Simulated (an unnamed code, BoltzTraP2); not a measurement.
# Strain and the band edges of SrCaTe2 (invented, alpha-NaFeO2 type)

What does a small strain do to the gap and valleys of SrCaTe2 (invented, alpha-NaFeO2 type)? The cell was relaxed beforehand at this level; its volume lies 10.2 % under that of the starting entry.

Method: DFT LDA, scalar-relativistic, plane waves, PAW, in the unnamed code.

### Step 1. The starting structure

The structure is trigonal, space group R-3m (No. 166). Conventional cell: a = 4.503 Å, b = 4.503 Å, c = 22.067 Å, α = 90.00°, β = 90.00°, γ = 120.00°. Ca has 6 Te at 3.13 Å nearest. Nearest to Sr lie 6 Te at 3.24 Å. Nearest to Te lie 3 Ca at 3.13 Å and 3 Sr at 3.24 Å. Farther neighbours and most contacts between anions are not listed.

### Step 2. Tight relaxation

The runs that follow take small differences, which need a base closer to rest than an ordinary relaxation gives.

The input, input.yaml:

```yaml
crystal:
  lattice:
    - [2.2512595183, 1.299765128, 7.3557689623]
    - [-2.2512595183, 1.299765128, 7.3557689623]
    - [0.0, -2.5995307387, 7.355768877]
  atoms:
    - { symbol: Ca, position: [1.0, 0.0, 0.0] }
    - { symbol: Sr, position: [0.5, 0.5, 0.5] }
    - { symbol: Te, position: [0.2544744085, 0.2544744085, 0.2544744085] }
    - { symbol: Te, position: [0.7455255915, 0.7455255915, 0.7455255915] }
kpoints:
  mp_grid: { grid: [9, 9, 9] }
hamiltonian:
  xc: lda
scf:
  occupations: { method: fixed }
output:
  forces: true
  stress: true
  eigenvalues: true
relax:
  adjacent_minimum: "off"
  f_tol: 0.001
  max_steps: 60
  cell: { stress_tol: 0.01 }
```

Run with:

```bash
$ dft run input.yaml --threads 2 --pin off --max-ram 5120MiB --backend cpu --events-out ev --progress --plain --runs-dir out
```

Numbers of over 12 decimals in the logs are rounded to 6 here.

Output:

```text
[...]
cell:  # Å, volume = 129.0735 Å³
    - [2.250573, 1.299369, 7.356312]
    - [-2.250573, 1.299369, 7.356312]
    - [0, -2.598738, 7.356312]
  atoms:
    - { symbol: Ca, position: [1.0, 5.551115123125783e-17, 0.0] }
    - { symbol: Sr, position: [0.5, 0.5, 0.500000] }
    - { symbol: Te, position: [0.254480, 0.254480, 0.254480] }
    - { symbol: Te, position: [0.745520, 0.745520, 0.745520] }
[key lines of the parts left out:]
SCF converged after 5 iterations
Free energy (F): -18878.295261 eV
Fermi energy:    7.468493 eV
P = ⅓ Tr σ = 0.0051 GPa (0.051 kbar)
```

It took 28 s on 2 threads of Arm Neoverse V2, shared host; peak memory 0.55 GiB.

Little changed from the start: no atom moved by 0.005 Å and no cell edge by 0.1 %.

This step gave:

```yaml
free_energy: -18878.2953 eV
pressure: 0.005065 GPa
energy_per_atom: -4719.5738 eV
volume_per_atom: 32.27 Å³
vbm_k: 0, 0, 0
cbm_k: 0.1111, -0.4444, -0.4444
gap_on_the_ground_state_mesh: 1.338 eV
direct_gap_on_the_ground_state_mesh: 2.298 eV
```

### Step 3. Effective masses

The curvature is taken from levels at small steps around each extremum, in 13 directions and at two step lengths.

The input, input.yaml:

```yaml
crystal:
  lattice:
    - [2.2505731257, 1.299368839, 7.3563117335]
    - [-2.2505731257, 1.299368839, 7.3563117335]
    - [0.0, -2.5987381608, 7.3563116482]
  atoms:
    - { symbol: Ca, position: [1.0, 0.0, 0.0] }
    - { symbol: Sr, position: [0.5, 0.5, 0.5] }
    - { symbol: Te, position: [0.2544799697, 0.2544799697, 0.2544799697] }
    - { symbol: Te, position: [0.7455200303, 0.7455200303, 0.7455200303] }
kpoints:
  mp_grid: { grid: [9, 9, 9] }
hamiltonian:
  xc: lda
scf:
  occupations: { method: gaussian, width: 0.01 }
  n_extra_bands: 10
output:
  eigenvalues: true
  eigenstates:
    kpoints:
      - [0.0, -0.5, -0.5]
      - [0.002865519, -0.502865519, -0.5]
      - [0.001654408, -0.498345592, -0.503308816]
      - [0.009366347, -0.490633653, -0.490633653]
      - [0.003196071, -0.500856385, -0.502339686]
      - [0.000856385, -0.503196071, -0.497660314]
      - [0.008649235, -0.49540322, -0.493376993]
      - [-0.00459678, -0.508649235, -0.506623007]
      [... 98 more points cut here ...]
checkpoint:
  read: start.run
  write: ck
  compress: false
  write_wavefunctions: false
  write_every: 100000
```

Output:

```text
[...]
Crystal: 4 atoms, lattice volume = 129.073 Å³
Basis set: ecut = 420 eV, 2503 PW (Γ), FFT grids on a1−a3, a2−a3, a3
Bands: 36, of which v1, the nominal top of the filled ones, is band 26 counted from 1 (25 counted from 0)
Symmetry: 12 space group operations
[...]
k-points: 85 of 729
[...]
--- Band table (eV; the first three rows and the last of 85) ---
  k-point 0: bands = [... 22 lower, 6.1495, 7.4474, 7.4474, 7.4685, 10.3790, 10.3938, 10.3938, 10.4938, ... 6 higher]
  k-point 1: bands = [... 22 lower, 6.1533, 6.7981, 7.2710, 7.2766, 10.2854, 10.5713, 10.6706, 10.9652, ... 6 higher]
  k-point 2: bands = [... 22 lower, 5.7831, 6.1599, 6.8497, 6.9350, 10.0821, 10.9723, 11.1257, 11.1866, ... 6 higher]
  k-point 84: bands = [... 22 lower, 6.5121, 6.5200, 6.6138, 6.7416, 10.1702, 10.6826, 10.9744, 11.1967, ... 6 higher]
[key lines of the parts left out:]
SCF converged after 3 iterations
Free energy (F): -18878.295261 eV
Fermi energy:    8.137501 eV
```

Elapsed: 16 s, on 2 threads; peak memory 0.54 GiB.

Numbers from this step:

```
gap                             : 1.304 eV
least direct gap at the extrema : 2.283 eV
```

Principal masses from central differences at 0.008 and 0.03 1/Å; none where several bands meet, where no mass tensor could be fitted or where the gap at the point is too small for a parabola; none for the valence maximum, since another band lies close below it and the curvature changes within a few kT or between the two step lengths. Band extrema:

```csv
band,point,k1,k2,k3,valleys in the zone,degeneracy,E - E_VBM (eV),direct gap there (eV),m1 (m_e),m2 (m_e),m3 (m_e),DOS mass of one valley (m_e),conductivity mass (m_e),non-parabolicity (1/eV)
conduction,F,0,-0.5,-0.5,3,1,1.304,2.283,0.231,0.236,1.36,0.42,0.322,-
valence,Γ,0,0,0,1,1,0,2.91,-,-,-,-,-,-
```

The refined gap is 1.304 eV, 34 meV under the value on the ground-state mesh, which misses an extremum. Spin–orbit coupling is left out, and with these heavy atoms it can move the edges and change the masses.

### Step 4. Strained cell: uniform, +0.5 %

Uniform scaling of the cell gives the volume potentials and the stiffness against it.

The cell differs from the one that the last finished run ended in (a 7.802 → 7.841 Å, b 7.802 → 7.841 Å, c 7.802 → 7.841 Å).

The input, input.yaml:

```yaml
crystal:
  lattice:
    - [2.2618259913, 1.3058656832, 7.3930932921]
    - [-2.2618259913, 1.3058656832, 7.3930932921]
    - [0.0, -2.6117318516, 7.3930932064]
  atoms:
    - { symbol: Ca, position: [1.0, 0.0, 0.0] }
    - { symbol: Sr, position: [0.5, 0.5, 0.5] }
    - { symbol: Te, position: [0.2544799697, 0.2544799697, 0.2544799697] }
    - { symbol: Te, position: [0.7455200303, 0.7455200303, 0.7455200303] }
kpoints:
  mp_grid: { grid: [6, 6, 6] }
hamiltonian:
  xc: lda
scf:
  occupations: { method: gaussian, width: 0.01 }
  n_extra_bands: 7
output:
  forces: true
  stress: true
  eigenvalues: true
  eigenstates:
    kpoints: [[0.0, 0.5, 0.5], [0.5, 0.0, 0.5], [0.5, 0.5, 0.0], [0.0, 0.0, 0.0]]
  write_potential: true
  volumetric_format: npy
relax:
  adjacent_minimum: "off"
  f_tol: 0.002
  max_steps: 30
```

Output:

```text
[...]
--- Relaxed structure (3 steps of the walk, 3 accepted, 0 SCFs on fresh bases) ---
  F+E_penalty+E_count = -18878.29010876 eV   max|allowed force component| = 2.227e-5 eV/Å
  atoms:
    - { symbol: Ca, position: [1.0, 0.0, 5.551115123125783e-17] }
    - { symbol: Sr, position: [0.5, 0.5, 0.5] }
    - { symbol: Te, position: [0.254453, 0.254453, 0.254453] }
    - { symbol: Te, position: [0.745547, 0.745547, 0.745547] }
[key lines of the parts left out:]
SCF converged after 3 iterations
Free energy (F): -18878.290109 eV
Fermi energy:    7.960867 eV
P = ⅓ Tr σ = -0.5944 GPa (-5.944 kbar)
```

Wall time 10 s (2 threads); peak memory 0.44 GiB.

Hardly anything moved in the relaxation; the energy changed by under 0.2 meV an atom.

From the run's Fermi level; bands 1 to 26 are filled. Levels at the listed points:

| k1 | k2 | k3 | band 24 (eV) | band 25 (eV) | band 26 (eV) | band 27 (eV) | band 28 (eV) | band 29 (eV) |
| --- | --- | --- | --- | --- | --- | --- | --- | --- |
| 0 | 0.5 | 0.5 | -1.946 | -1.675 | -1.637 | 0.6745 | 2.915 | 3.053 |
| 0.5 | 0 | 0.5 | -1.946 | -1.675 | -1.637 | 0.6745 | 2.915 | 3.053 |
| 0.5 | 0.5 | 0 | -1.946 | -1.675 | -1.637 | 0.6745 | 2.915 | 3.053 |
| 0 | 0 | 0 | -0.6947 | -0.6947 | -0.6744 | 2.247 | 2.268 | 2.268 |

The pressure is -0.59 GPa.

### Step 5. Strained cell: uniform, -0.5 %

The opposite sign, so that central differences cancel the even orders.

The cell differs from the one that the last finished run ended in (a 7.841 → 7.763 Å, b 7.841 → 7.763 Å, c 7.841 → 7.763 Å).

Changes to input.yaml since step 4:

```diff
@@ -2,5 +2,5 @@
   lattice:
-    - [2.2618259913, 1.3058656832, 7.3930932921]
-    - [-2.2618259913, 1.3058656832, 7.3930932921]
-    - [0.0, -2.6117318516, 7.3930932064]
+    - [2.2393202601, 1.2928719948, 7.3195301748]
+    - [-2.2393202601, 1.2928719948, 7.3195301748]
+    - [0.0, -2.58574447, 7.31953009]
   atoms:
```

Output:

```text
[...]
Crystal: 4 atoms, lattice volume = 127.147 Å³
Basis set: ecut = 420 eV, 2467 PW (Γ), FFT grids on a1−a2, a2, −a2+a3
Bands: 33, of which v1, the nominal top of the filled ones, is band 26 counted from 1 (25 counted from 0)
Symmetry: 12 space group operations
[...]
k-points: 32 of 216
[...]
--- Relaxed structure (3 steps of the walk, 3 accepted, 0 SCFs on fresh bases) ---
  F+E_penalty+E_count = -18878.28966157 eV   max|allowed force component| = 6.703e-5 eV/Å
  atoms:
    - { symbol: Ca, position: [1.0, 0.0, -1.1102230246251565e-16] }
    - { symbol: Sr, position: [0.5, 0.5, 0.5] }
    - { symbol: Te, position: [0.254510, 0.254510, 0.254510] }
    - { symbol: Te, position: [0.745490, 0.745490, 0.745490] }
[key lines of the parts left out:]
SCF converged after 3 iterations
Free energy (F): -18878.289662 eV
Fermi energy:    8.284434 eV
P = ⅓ Tr σ = 0.6628 GPa (6.628 kbar)
```

It took 10 s on 2 threads; peak memory 0.43 GiB; 20 s of CPU time.

No atom moved by 0.005 Å in the relaxation.

From the run's Fermi level; bands 1 to 26 are filled. Levels at the listed points:

```
 k1   k2   k3  band 24 (eV)  band 25 (eV)  band 26 (eV)  band 27 (eV)  band 28 (eV)  band 29 (eV)
  0  0.5  0.5        -1.972        -1.663        -1.623        0.6285         3.046         3.125
0.5    0  0.5        -1.972        -1.663        -1.623        0.6285         3.046         3.125
0.5  0.5    0        -1.972        -1.663        -1.623        0.6285         3.046         3.125
  0    0    0       -0.6504       -0.6504       -0.6284         2.263         2.277         2.277
```

The pressure is 0.66 GPa.

### Step 6. Strained cell: along x, +0.5 %

A stretch along x gives the potentials and stresses for that axis.

The cell differs from the one that the last finished run ended in (a 7.763 → 7.805 Å, b 7.763 → 7.805 Å, c 7.763 → 7.802 Å).

Changes to input.yaml since step 5:

```diff
@@ -2,5 +2,5 @@
   lattice:
-    - [2.2393202601, 1.2928719948, 7.3195301748]
-    - [-2.2393202601, 1.2928719948, 7.3195301748]
-    - [0.0, -2.58574447, 7.31953009]
+    - [2.2618259913, 1.299368839, 7.3563117335]
+    - [-2.2618259913, 1.299368839, 7.3563117335]
+    - [0.0, -2.5987381608, 7.3563116482]
   atoms:
```

Output:

```text
[...]
Crystal: 4 atoms, lattice volume = 129.719 Å³
Basis set: ecut = 420 eV, 2503 PW (Γ), FFT grids on a1−a2, a2, −a2+a3
Bands: 33, of which v1, the nominal top of the filled ones, is band 26 counted from 1 (25 counted from 0)
Symmetry: 4 space group operations
[...]
k-points: 68 of 216
[...]
--- Relaxed structure (2 steps of the walk, 2 accepted, 0 SCFs on fresh bases) ---
  F+E_penalty+E_count = -18878.29302354 eV   max|allowed force component| = 5.286e-4 eV/Å
  atoms:
    - { symbol: Ca, position: [1.0, 0.0, 0.0] }
    - { symbol: Sr, position: [0.5, 0.5, 0.5] }
    - { symbol: Te, position: [0.254378, 0.254378, 0.254660] }
    - { symbol: Te, position: [0.745622, 0.745622, 0.745340] }
[key lines of the parts left out:]
SCF converged after 4 iterations
Free energy (F): -18878.293024 eV
Fermi energy:    8.072281 eV
P = ⅓ Tr σ = -0.1930 GPa (-1.930 kbar)
```

Wall time 15 s (2 threads); peak memory 0.51 GiB.

Hardly anything moved in the relaxation; the energy changed by under 0.2 meV an atom.

From the run's Fermi level; bands 1 to 26 are filled. Levels at the listed points:

| k1 | k2 | k3 | band 24 (eV) | band 25 (eV) | band 26 (eV) | band 27 (eV) | band 28 (eV) | band 29 (eV) |
| --- | --- | --- | --- | --- | --- | --- | --- | --- |
| 0 | 0.5 | 0.5 | -1.949 | -1.673 | -1.634 | 0.6551 | 2.954 | 3.08 |
| 0.5 | 0 | 0.5 | -1.949 | -1.673 | -1.634 | 0.6551 | 2.954 | 3.08 |
| 0.5 | 0.5 | 0 | -1.969 | -1.702 | -1.625 | 0.654 | 2.95 | 3.064 |
| 0 | 0 | 0 | -0.6997 | -0.6812 | -0.654 | 2.243 | 2.266 | 2.273 |

### Step 7. Strained cell: along x, -0.5 %

The same strain reversed: the difference of the two runs gives the linear term.

The cell differs from the one that the last finished run ended in (γ 33.7 → 33.4°; other edges change by under 0.2 %).

Changes to input.yaml since step 6:

```diff
@@ -2,4 +2,4 @@
   lattice:
-    - [2.2618259913, 1.299368839, 7.3563117335]
-    - [-2.2618259913, 1.299368839, 7.3563117335]
+    - [2.2393202601, 1.299368839, 7.3563117335]
+    - [-2.2393202601, 1.299368839, 7.3563117335]
     - [0.0, -2.5987381608, 7.3563116482]
```

Output:

```text
[...]
Crystal: 4 atoms, lattice volume = 128.428 Å³
Basis set: ecut = 420 eV, 2491 PW (Γ), FFT grids on a1−a2, a2, −a2+a3
Bands: 33, of which v1, the nominal top of the filled ones, is band 26 counted from 1 (25 counted from 0)
Symmetry: 4 space group operations
[...]
k-points: 68 of 216
[...]
--- Relaxed structure (2 steps of the walk, 2 accepted, 0 SCFs on fresh bases) ---
  F+E_penalty+E_count = -18878.29285281 eV   max|allowed force component| = 1.117e-3 eV/Å
  atoms:
    - { symbol: Ca, position: [1.0, 5.551115123125783e-17, 5.551115123125783e-17] }
    - { symbol: Sr, position: [0.5, 0.5, 0.5] }
    - { symbol: Te, position: [0.254589, 0.254589, 0.254310] }
    - { symbol: Te, position: [0.745411, 0.745411, 0.745690] }
[key lines of the parts left out:]
SCF converged after 4 iterations
Free energy (F): -18878.292853 eV
Fermi energy:    8.171971 eV
P = ⅓ Tr σ = 0.2251 GPa (2.251 kbar)
```

It took 15 s on 2 threads; peak memory 0.51 GiB.

Hardly anything moved in the relaxation; the energy changed by under 0.2 meV an atom.

From the run's Fermi level; bands 1 to 26 are filled. Levels at the listed points:

| k1 | k2 | k3 | band 24 (eV) | band 25 (eV) | band 26 (eV) | band 27 (eV) | band 28 (eV) | band 29 (eV) |
| --- | --- | --- | --- | --- | --- | --- | --- | --- |
| 0 | 0.5 | 0.5 | -1.963 | -1.667 | -1.628 | 0.6471 | 3.004 | 3.096 |
| 0.5 | 0 | 0.5 | -1.963 | -1.667 | -1.628 | 0.6471 | 3.004 | 3.096 |
| 0.5 | 0.5 | 0 | -1.941 | -1.638 | -1.637 | 0.648 | 3.009 | 3.112 |
| 0 | 0 | 0 | -0.669 | -0.6484 | -0.647 | 2.247 | 2.265 | 2.302 |

[end of part 1 of 2]

[Launcher and loader lines and one remark on files are left out of these logs.]

[Logs are printed without paths, hosts, clocks, repeated set-up lines and the standing remarks that a program may print on its own settings, such as how far it seeks lower states.]

[Hosts, paths, dates, database ids (printed as entryN), source tags and the programs' standing remarks are cut or masked in the printed files.]
